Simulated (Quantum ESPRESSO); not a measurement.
# Carriers in GaP, part 4 of 6

How do electrons and holes move in GaP? Find the band edges, their curvature and the transport coefficients against doping.

Quantum ESPRESSO 7.5; DFT PBEsol, scalar-relativistic, plane waves, GBRV ultrasoft pseudopotentials.

So far, gap on the ground-state mesh (eV): step 2 (a first look on a coarse mesh) 1.51; step 3 (relaxing the structure) 1.49. The relaxed cell has a = 5.430 Å (conventional setting).

## (5) Bands over the whole zone

Transport needs the bands over the whole zone. They are solved at fixed density on 18×18×18 points, with empty bands.

nscf.in

```
&CONTROL
  verbosity = 'high'
  calculation = 'nscf'
  prefix      = 'x'
  outdir      = './tmp'
  pseudo_dir  = './pseudo'
/
&SYSTEM
  nbnd = 20
  ibrav       = 0
  nat         = 2
  ntyp        = 2
  ecutwfc     = 45.0
  ecutrho     = 270.0
  occupations = 'fixed'
/
&ELECTRONS
  diago_full_acc = .true.
  diago_thr_init = 1.0d-9
  conv_thr         = 1.0d-12
  mixing_beta      = 0.7
  electron_maxstep = 100
/
ATOMIC_SPECIES
 Ga     69.7230  Ga.upf
 P      30.9738  P.upf
CELL_PARAMETERS angstrom
     0.000000000    2.714873255    2.714873255
     2.714873255    0.000000000    2.714873255
     2.714873255    2.714873255    0.000000000
ATOMIC_POSITIONS crystal
 Ga     0.000000000   0.000000000   0.000000000
 P      0.250000000   0.250000000   0.250000000
K_POINTS automatic
 18 18 18 0 0 0
```

Started as:

```console
$ OMP_NUM_THREADS=1 mpirun -n 4 pw.x -nk 4 -in nscf.in > nscf.out
```

Output:

```text
[banner, memory and clock lines left out]
Program PWSCF v.7.5

     Atomic positions and unit cell read from directory:
     ./tmp/x.save/

     Message from routine setup:
     using ibrav=0 with symmetry is DISCOURAGED, use correct ibrav instead

     G-vector sticks info

     bravais-lattice index     =            0
     lattice parameter (alat)  =       7.2554  a.u.
     unit-cell volume          =     270.0693 (a.u.)^3
     number of atoms/cell      =            2
     number of atomic types    =            2
     number of electrons       =        24.00
     number of Kohn-Sham states=           20
     kinetic-energy cutoff     =      45.0000  Ry
     charge density cutoff     =     270.0000  Ry
     Exchange-correlation= SLA  PW   PSX  PSC
                           (   1   4  10   8   0   0   0)

     celldm(1)=   7.255434  celldm(2)=   0.000000  celldm(3)=   0.000000
     celldm(4)=   0.000000  celldm(5)=   0.000000  celldm(6)=   0.000000

     crystal axes: (cart. coord. in units of alat)
               a(1) = (   0.000000   0.707107   0.707107 )
               a(2) = (   0.707107   0.000000   0.707107 )
               a(3) = (   0.707107   0.707107   0.000000 )

     reciprocal axes: (cart. coord. in units 2 pi/alat)
               b(1) = ( -0.707107  0.707107  0.707107 )
               b(2) = (  0.707107 -0.707107  0.707107 )
               b(3) = (  0.707107  0.707107 -0.707107 )

     PseudoPot. # 1 for Ga read from file:
     ./pseudo/Ga.upf
     Pseudo is Ultrasoft + core correction, Zval = 19.0
     Using radial grid of  871 points,  6 beta functions with:
                l(1) =   0
                l(2) =   0
                l(3) =   1
                l(4) =   1
                l(5) =   2
                l(6) =   2
     Q(r) pseudized with  8 coefficients,  rinner =    1.250   1.250   1.250
                                                       1.250   1.250

     PseudoPot. # 2 for P  read from file:
     ./pseudo/P.upf
     Pseudo is Ultrasoft + core correction, Zval =  5.0
     Using radial grid of  903 points,  6 beta functions with:
                l(1) =   0
                l(2) =   0
                l(3) =   1
                l(4) =   1
                l(5) =   2
                l(6) =   2
     Q(r) pseudized with  8 coefficients,  rinner =    1.300   1.300   1.300
                                                       1.300   1.300

     atomic species   valence    mass     pseudopotential
     Ga               19.00    69.72300     Ga( 1.00)
     P                 5.00    30.97380     P ( 1.00)

     24 Sym. Ops. (no inversion) found

   Cartesian axes

     site n.     atom                  positions (alat units)
         1        Ga     tau(   1) = (   0.0000000   0.0000000   0.0000000  )
         2        P      tau(   2) = (   0.3535534   0.3535534   0.3535534  )

   Crystallographic axes

     site n.     atom                  positions (cryst. coord.)
         1        Ga     tau(   1) = (  0.0000000  0.0000000  0.0000000  )
         2        P      tau(   2) = (  0.2500000  0.2500000  0.2500000  )

     number of k points=   195
                       cart. coord. in units 2pi/alat
        k(    1) = (   0.0000000   0.0000000   0.0000000), wk =   0.0003429
        k(    2) = (   0.0392837   0.0392837  -0.0392837), wk =   0.0027435
        k(    3) = (   0.0785674   0.0785674  -0.0785674), wk =   0.0027435
        k(    4) = (   0.1178511   0.1178511  -0.1178511), wk =   0.0027435
        k(    5) = (   0.1571348   0.1571348  -0.1571348), wk =   0.0027435
        k(    6) = (   0.1964186   0.1964186  -0.1964186), wk =   0.0027435
        [...]

                       cryst. coord.
        k(    1) = (   0.0000000   0.0000000   0.0000000), wk =   0.0003429
        k(    2) = (  -0.0000000  -0.0000000   0.0555556), wk =   0.0027435
        k(    3) = (  -0.0000000  -0.0000000   0.1111111), wk =   0.0027435
        k(    4) = (   0.0000000   0.0000000   0.1666667), wk =   0.0027435
        k(    5) = (  -0.0000000  -0.0000000   0.2222222), wk =   0.0027435
        k(    6) = (  -0.0000000  -0.0000000   0.2777778), wk =   0.0027435
        [...]

     Dense  grid:    20179 G-vectors     FFT dimensions: (  40,  40,  40)

     Smooth grid:    11017 G-vectors     FFT dimensions: (  32,  32,  32)

     Dynamical RAM for                 wfc:       0.42 MB

     Dynamical RAM for     wfc (w. buffer):       0.42 MB

     Dynamical RAM for           str. fact:       0.62 MB

     Dynamical RAM for           local pot:       0.00 MB

     Dynamical RAM for          nlocal pot:       0.76 MB

     Dynamical RAM for                qrad:       2.64 MB

     Dynamical RAM for          rho,v,vnew:       2.39 MB

     Dynamical RAM for           G-vectors:       1.24 MB

     Dynamical RAM for          h,s,v(r/c):       0.07 MB

     Dynamical RAM for          <psi|beta>:       0.01 MB

     Dynamical RAM for                 psi:       0.84 MB

     Dynamical RAM for                hpsi:       0.84 MB

     Dynamical RAM for                spsi:       0.84 MB

     Dynamical RAM for      wfcinit/wfcrot:       0.85 MB

     Dynamical RAM for           addusdens:      14.62 MB

     The potential is recalculated from file :
     ./tmp/x.save/charge-density

     Starting wfcs are   16 randomized atomic wfcs +    4 random wfcs

     Band Structure Calculation
     Davidson diagonalization with overlap

     Computing kpt #:     1  of    49 on this pool

     Computing kpt #:     2  of    49 on this pool

     Computing kpt #:     3  of    49 on this pool

     Computing kpt #:     4  of    49 on this pool

     Computing kpt #:     5  of    49 on this pool

     Computing kpt #:     6  of    49 on this pool

     Computing kpt #:     7  of    49 on this pool

     Computing kpt #:     8  of    49 on this pool

     Computing kpt #:     9  of    49 on this pool

     Computing kpt #:    10  of    49 on this pool

     Computing kpt #:    11  of    49 on this pool

     Computing kpt #:    12  of    49 on this pool

     Computing kpt #:    13  of    49 on this pool

     Computing kpt #:    14  of    49 on this pool

     Computing kpt #:    15  of    49 on this pool

     Computing kpt #:    16  of    49 on this pool

[...]
Computing kpt #:    42  of    49 on this pool

     Computing kpt #:    43  of    49 on this pool

     Computing kpt #:    44  of    49 on this pool

     Computing kpt #:    45  of    49 on this pool

     Computing kpt #:    46  of    49 on this pool

     Computing kpt #:    47  of    49 on this pool

     Computing kpt #:    48  of    49 on this pool

     Computing kpt #:    49  of    49 on this pool

     ethr =  1.00E-09,  avg # of iterations = 40.7

     End of band structure calculation

          k = 0.0000 0.0000 0.0000 (  1411 PWs)   bands (ev):

   -86.0833 -86.0833 -86.0833  -6.7303  -6.7303  -6.7303  -6.6251  -6.6251
    -4.8225   7.7888   7.7888   7.7888   9.6233  11.6085  11.6085  11.6085
    16.4124  17.4979  17.4979  20.1083

          k = 0.0393 0.0393-0.0393 (  1387 PWs)   bands (ev):

   -86.0830 -86.0830 -86.0830  -6.7335  -6.7293  -6.7293  -6.6251  -6.6251
    -4.7811   7.3136   7.7361   7.7361   9.9234  11.6784  11.6891  11.6891
    16.6279  17.3077  17.3077  19.8966

          k = 0.0786 0.0786-0.0786 (  1384 PWs)   bands (ev):

   -86.0830 -86.0830 -86.0828  -6.7425  -6.7263  -6.7263  -6.6251  -6.6251
    -4.6581   6.3869   7.5958   7.5958  10.2124  11.9011  11.9011  12.0483
    16.9415  16.9415  17.1791  19.5020

          k = 0.1179 0.1179-0.1179 (  1381 PWs)   bands (ev):

   -86.0830 -86.0830 -86.0826  -6.7555  -6.7220  -6.7220  -6.6250  -6.6250
    -4.4575   5.3644   7.4063   7.4063  10.1750  12.1686  12.1686  12.7734
    16.6548  16.6548  17.6895  19.4329

     [... levels at further points cut ...]
          k =-0.7071 0.3143-0.0000 (  1378 PWs)   bands (ev):

   -86.0828 -86.0828 -86.0827  -6.8356  -6.6888  -6.6672  -6.6424  -6.6153
    -1.6664   1.1360   4.1340   4.2788  12.1466  12.3913  14.1033  14.1069
    19.3859  19.6215  21.4784  21.5834

     highest occupied, lowest unoccupied level (ev):     7.7888    9.2395

     XML data file, pseudopotentials, collected wavefunctions
```

It took 18 s on 4 MPI ranks of Arm Neoverse V1, shared host; peak memory 0.08 GiB.

Numbers from this step:

| Property | Result |
| --- | --- |
| gap on the band mesh | 1.451 eV |

## (6) Bands along a path

Eigenvalues along a path through the zone show the dispersion between the points of the mesh.

A path through the symmetry points, for the eye.

bands.in, as its differences from nscf.in of step 5:

```diff
@@ -2,3 +2,3 @@
   verbosity = 'high'
-  calculation = 'nscf'
+  calculation = 'bands'
   prefix      = 'x'
@@ -33,3 +33,12 @@
  P      0.250000000   0.250000000   0.250000000
-K_POINTS automatic
- 18 18 18 0 0 0
+K_POINTS crystal
+ 50
+   0.000000000  0.000000000  0.000000000 1
+  -0.062500000 -0.062500000  0.000000000 1
+  -0.125000000 -0.125000000  0.000000000 1
+  -0.187500000 -0.187500000  0.000000000 1
+  -0.250000000 -0.250000000  0.000000000 1
+  -0.312500000 -0.312500000  0.000000000 1
+  -0.375000000 -0.375000000  0.000000000 1
+  -0.437500000 -0.437500000  0.000000000 1
+      [... 42 more points cut here ...]
```

Started as:

```console
$ OMP_NUM_THREADS=1 mpirun -n 4 pw.x -nk 4 -in bands.in > bands.out
```

Output:

```text
[banner, memory and clock lines left out]
Program PWSCF v.7.5

     Atomic positions and unit cell read from directory:
     ./tmp/x.save/

     Message from routine setup:
     using ibrav=0 with symmetry is DISCOURAGED, use correct ibrav instead

     G-vector sticks info

     bravais-lattice index     =            0
     lattice parameter (alat)  =       7.2554  a.u.
     unit-cell volume          =     270.0693 (a.u.)^3
     number of atoms/cell      =            2
     number of atomic types    =            2
     number of electrons       =        24.00
     number of Kohn-Sham states=           20
     kinetic-energy cutoff     =      45.0000  Ry
     charge density cutoff     =     270.0000  Ry
     Exchange-correlation= SLA  PW   PSX  PSC
                           (   1   4  10   8   0   0   0)

     celldm(1)=   7.255434  celldm(2)=   0.000000  celldm(3)=   0.000000
     celldm(4)=   0.000000  celldm(5)=   0.000000  celldm(6)=   0.000000

     crystal axes: (cart. coord. in units of alat)
               a(1) = (   0.000000   0.707107   0.707107 )
               a(2) = (   0.707107   0.000000   0.707107 )
               a(3) = (   0.707107   0.707107   0.000000 )

     reciprocal axes: (cart. coord. in units 2 pi/alat)
               b(1) = ( -0.707107  0.707107  0.707107 )
               b(2) = (  0.707107 -0.707107  0.707107 )
               b(3) = (  0.707107  0.707107 -0.707107 )

     PseudoPot. # 1 for Ga read from file:
     ./pseudo/Ga.upf
     Pseudo is Ultrasoft + core correction, Zval = 19.0
     Using radial grid of  871 points,  6 beta functions with:
                l(1) =   0
                l(2) =   0
                l(3) =   1
                l(4) =   1
                l(5) =   2
                l(6) =   2
     Q(r) pseudized with  8 coefficients,  rinner =    1.250   1.250   1.250
                                                       1.250   1.250

     PseudoPot. # 2 for P  read from file:
     ./pseudo/P.upf
     Pseudo is Ultrasoft + core correction, Zval =  5.0
     Using radial grid of  903 points,  6 beta functions with:
                l(1) =   0
                l(2) =   0
                l(3) =   1
                l(4) =   1
                l(5) =   2
                l(6) =   2
     Q(r) pseudized with  8 coefficients,  rinner =    1.300   1.300   1.300
                                                       1.300   1.300

     atomic species   valence    mass     pseudopotential
     Ga               19.00    69.72300     Ga( 1.00)
     P                 5.00    30.97380     P ( 1.00)

     24 Sym. Ops. (no inversion) found

   Cartesian axes

     site n.     atom                  positions (alat units)
         1        Ga     tau(   1) = (   0.0000000   0.0000000   0.0000000  )
         2        P      tau(   2) = (   0.3535534   0.3535534   0.3535534  )

   Crystallographic axes

     site n.     atom                  positions (cryst. coord.)
         1        Ga     tau(   1) = (  0.0000000  0.0000000  0.0000000  )
         2        P      tau(   2) = (  0.2500000  0.2500000  0.2500000  )

     number of k points=    50
                       cart. coord. in units 2pi/alat
        k(    1) = (   0.0000000   0.0000000   0.0000000), wk =   0.0400000
        k(    2) = (   0.0000000   0.0000000  -0.0883883), wk =   0.0400000
        k(    3) = (   0.0000000   0.0000000  -0.1767767), wk =   0.0400000
        k(    4) = (  -0.0000000   0.0000000  -0.2651650), wk =   0.0400000
        k(    5) = (   0.0000000   0.0000000  -0.3535534), wk =   0.0400000
        k(    6) = (   0.0000000  -0.0000000  -0.4419417), wk =   0.0400000
        [...]

                       cryst. coord.
        k(    1) = (   0.0000000   0.0000000   0.0000000), wk =   0.0400000
        k(    2) = (  -0.0625000  -0.0625000   0.0000000), wk =   0.0400000
        k(    3) = (  -0.1250000  -0.1250000   0.0000000), wk =   0.0400000
        k(    4) = (  -0.1875000  -0.1875000   0.0000000), wk =   0.0400000
        k(    5) = (  -0.2500000  -0.2500000   0.0000000), wk =   0.0400000
        k(    6) = (  -0.3125000  -0.3125000   0.0000000), wk =   0.0400000
        [...]

     Dense  grid:    20179 G-vectors     FFT dimensions: (  40,  40,  40)

     Smooth grid:    11017 G-vectors     FFT dimensions: (  32,  32,  32)

     Dynamical RAM for                 wfc:       0.42 MB

     Dynamical RAM for     wfc (w. buffer):       0.42 MB

     Dynamical RAM for           str. fact:       0.62 MB

     Dynamical RAM for           local pot:       0.00 MB

     Dynamical RAM for          nlocal pot:       0.76 MB

     Dynamical RAM for                qrad:       2.64 MB

     Dynamical RAM for          rho,v,vnew:       2.39 MB

     Dynamical RAM for           G-vectors:       1.24 MB

     Dynamical RAM for          h,s,v(r/c):       0.07 MB

     Dynamical RAM for          <psi|beta>:       0.01 MB

     Dynamical RAM for                 psi:       0.84 MB

     Dynamical RAM for                hpsi:       0.84 MB

     Dynamical RAM for                spsi:       0.84 MB

     Dynamical RAM for      wfcinit/wfcrot:       0.85 MB

     Dynamical RAM for           addusdens:      14.62 MB

     The potential is recalculated from file :
     ./tmp/x.save/charge-density

     Starting wfcs are   16 randomized atomic wfcs +    4 random wfcs

     Band Structure Calculation
     Davidson diagonalization with overlap

     Computing kpt #:     1  of    13 on this pool

     Computing kpt #:     2  of    13 on this pool

     Computing kpt #:     3  of    13 on this pool

     Computing kpt #:     4  of    13 on this pool

     Computing kpt #:     5  of    13 on this pool

     Computing kpt #:     6  of    13 on this pool

     Computing kpt #:     7  of    13 on this pool

     Computing kpt #:     8  of    13 on this pool

     Computing kpt #:     9  of    13 on this pool

     Computing kpt #:    10  of    13 on this pool

     Computing kpt #:    11  of    13 on this pool

     Computing kpt #:    12  of    13 on this pool

     Computing kpt #:    13  of    13 on this pool

     ethr =  1.00E-09,  avg # of iterations = 37.3

     End of band structure calculation

          k = 0.0000 0.0000 0.0000 (  1411 PWs)   bands (ev):

   -86.0833 -86.0833 -86.0833  -6.7303  -6.7303  -6.7303  -6.6251  -6.6251
    -4.8225   7.7888   7.7888   7.7888   9.6233  11.6085  11.6085  11.6085
    16.4124  17.4979  17.4979  20.1083

          k = 0.0000 0.0000-0.0884 (  1387 PWs)   bands (ev):

   -86.0830 -86.0830 -86.0830  -6.7371  -6.7278  -6.7278  -6.6261  -6.6242
    -4.7527   7.2300   7.5881   7.5881  10.1520  11.4143  11.8836  11.8836
    16.7461  16.8861  17.5592  20.2496

          k = 0.0000 0.0000-0.1768 (  1387 PWs)   bands (ev):

   -86.0830 -86.0830 -86.0829  -6.7548  -6.7206  -6.7206  -6.6295  -6.6217
    -4.5463   6.2283   7.1186   7.1186  10.7417  11.2284  12.5750  12.5750
    15.7826  17.7131  17.7415  20.6728

          k =-0.0000 0.0000-0.2652 (  1375 PWs)   bands (ev):

   -86.0829 -86.0829 -86.0826  -6.7782  -6.7097  -6.7097  -6.6352  -6.6180
    -4.2116   5.1574   6.5731   6.5731  10.3180  11.6630  13.4880  13.4880
    15.1708  18.0404  18.9787  21.3720

     [... levels at further points cut ...]
          k = 0.0000 0.0000-0.7071 (  1362 PWs)   bands (ev):

   -86.0826 -86.0826 -86.0825  -6.8552  -6.6640  -6.6611  -6.6611  -6.6021
    -1.7635   0.9287   5.0387   5.0387   9.2826   9.4932  18.4047  18.4047
    18.9567  20.1003  20.6640  20.6640

     XML data file, pseudopotentials, collected wavefunctions
```

It took 5.2 s on 4 MPI ranks; peak memory 0.09 GiB.

The electronic bands at the labelled points (eV, zero at the Fermi or highest occupied level of the dense run; v1 is the highest filled band, c1 the lowest empty one):

```tsv
point	v3	v2	v1	c1	c2	c3	c4
Γ	0.00	0.00	0.00	1.83	3.82	3.82	3.82
halfway	-3.71	-1.73	-1.73	2.07	3.65	6.73	6.73
X	-6.86	-2.75	-2.75	1.49	1.70	10.62	10.62
halfway	-6.80	-3.33	-2.64	1.71	2.65	9.51	9.68
U	-6.64	-4.05	-2.31	2.06	4.74	8.21	8.22
jump to K	-6.64	-4.05	-2.31	2.06	4.74	8.21	8.22
halfway	-4.29	-2.52	-0.68	3.27	4.91	4.95	5.79
Γ	0.00	0.00	0.00	1.83	3.82	3.82	3.82
halfway	-3.94	-0.68	-0.68	2.11	4.69	4.69	6.31
L	-6.76	-1.15	-1.15	1.62	4.64	4.64	8.11
halfway	-6.53	-3.28	-1.99	3.42	4.18	6.43	7.84
W	-6.64	-3.68	-3.53	4.60	4.87	6.02	6.05
halfway	-6.76	-3.25	-3.18	2.64	2.86	8.46	8.56
X	-6.86	-2.75	-2.75	1.49	1.70	10.62	10.62
```

The electronic bands as a text plot (rows in eV, shown from -6.9 to 3.8 only):

```
    3.6 |++++ ++                      ++              ++    +
    3.2 |  ++   ++      +     +++++                  +
    2.7 |    +         +    ++     ++                        +
    2.3 | +   ++  +       ++         +  +++++       +         +
    1.8 |+      ++ +++++++            ++     +++++++           ++
    1.4 |         +++++                                         +
    0.9 |
    0.5 |
    0.0 |*                         ******
   -0.4 | *                      **  *  ****
   -0.9 |  **                   *  ***      ****
   -1.3 |    *                **                *****
   -1.7 |  ** **           ***   **      **          *
   -2.2 |       **        *        **               * **
   -2.6 |    *    ********      *          *         *  *       *
   -3.1 |             *       ** **                   *  *   ***
   -3.5 |     **       **                              *  ***
   -4.0 |                *****              *           **
   -4.4 |                       *
   -4.9 |       **                           **
   -5.3 |                     **
   -5.7 |         *         **                 *
   -6.2 |                  *
   -6.6 |          ********                     *****************
         Γ           X  U|K            Γ         L        W     X
```

On this path the gap is indirect, 1.45 eV, with the valence top at Γ and the conduction bottom between Γ and X. The least direct gap is 1.83 eV.

(Part 4 of 6 ends here.)

[Launcher and loader lines and one remark on files are left out of these logs.]

[Logs are printed without paths, hosts, clocks, repeated set-up lines and the standing remarks that a program may print on its own settings, such as how far it seeks lower states.]

[Hosts, paths, dates, database ids (printed as entryN), source tags and the programs' standing remarks are cut or masked in the printed files.]
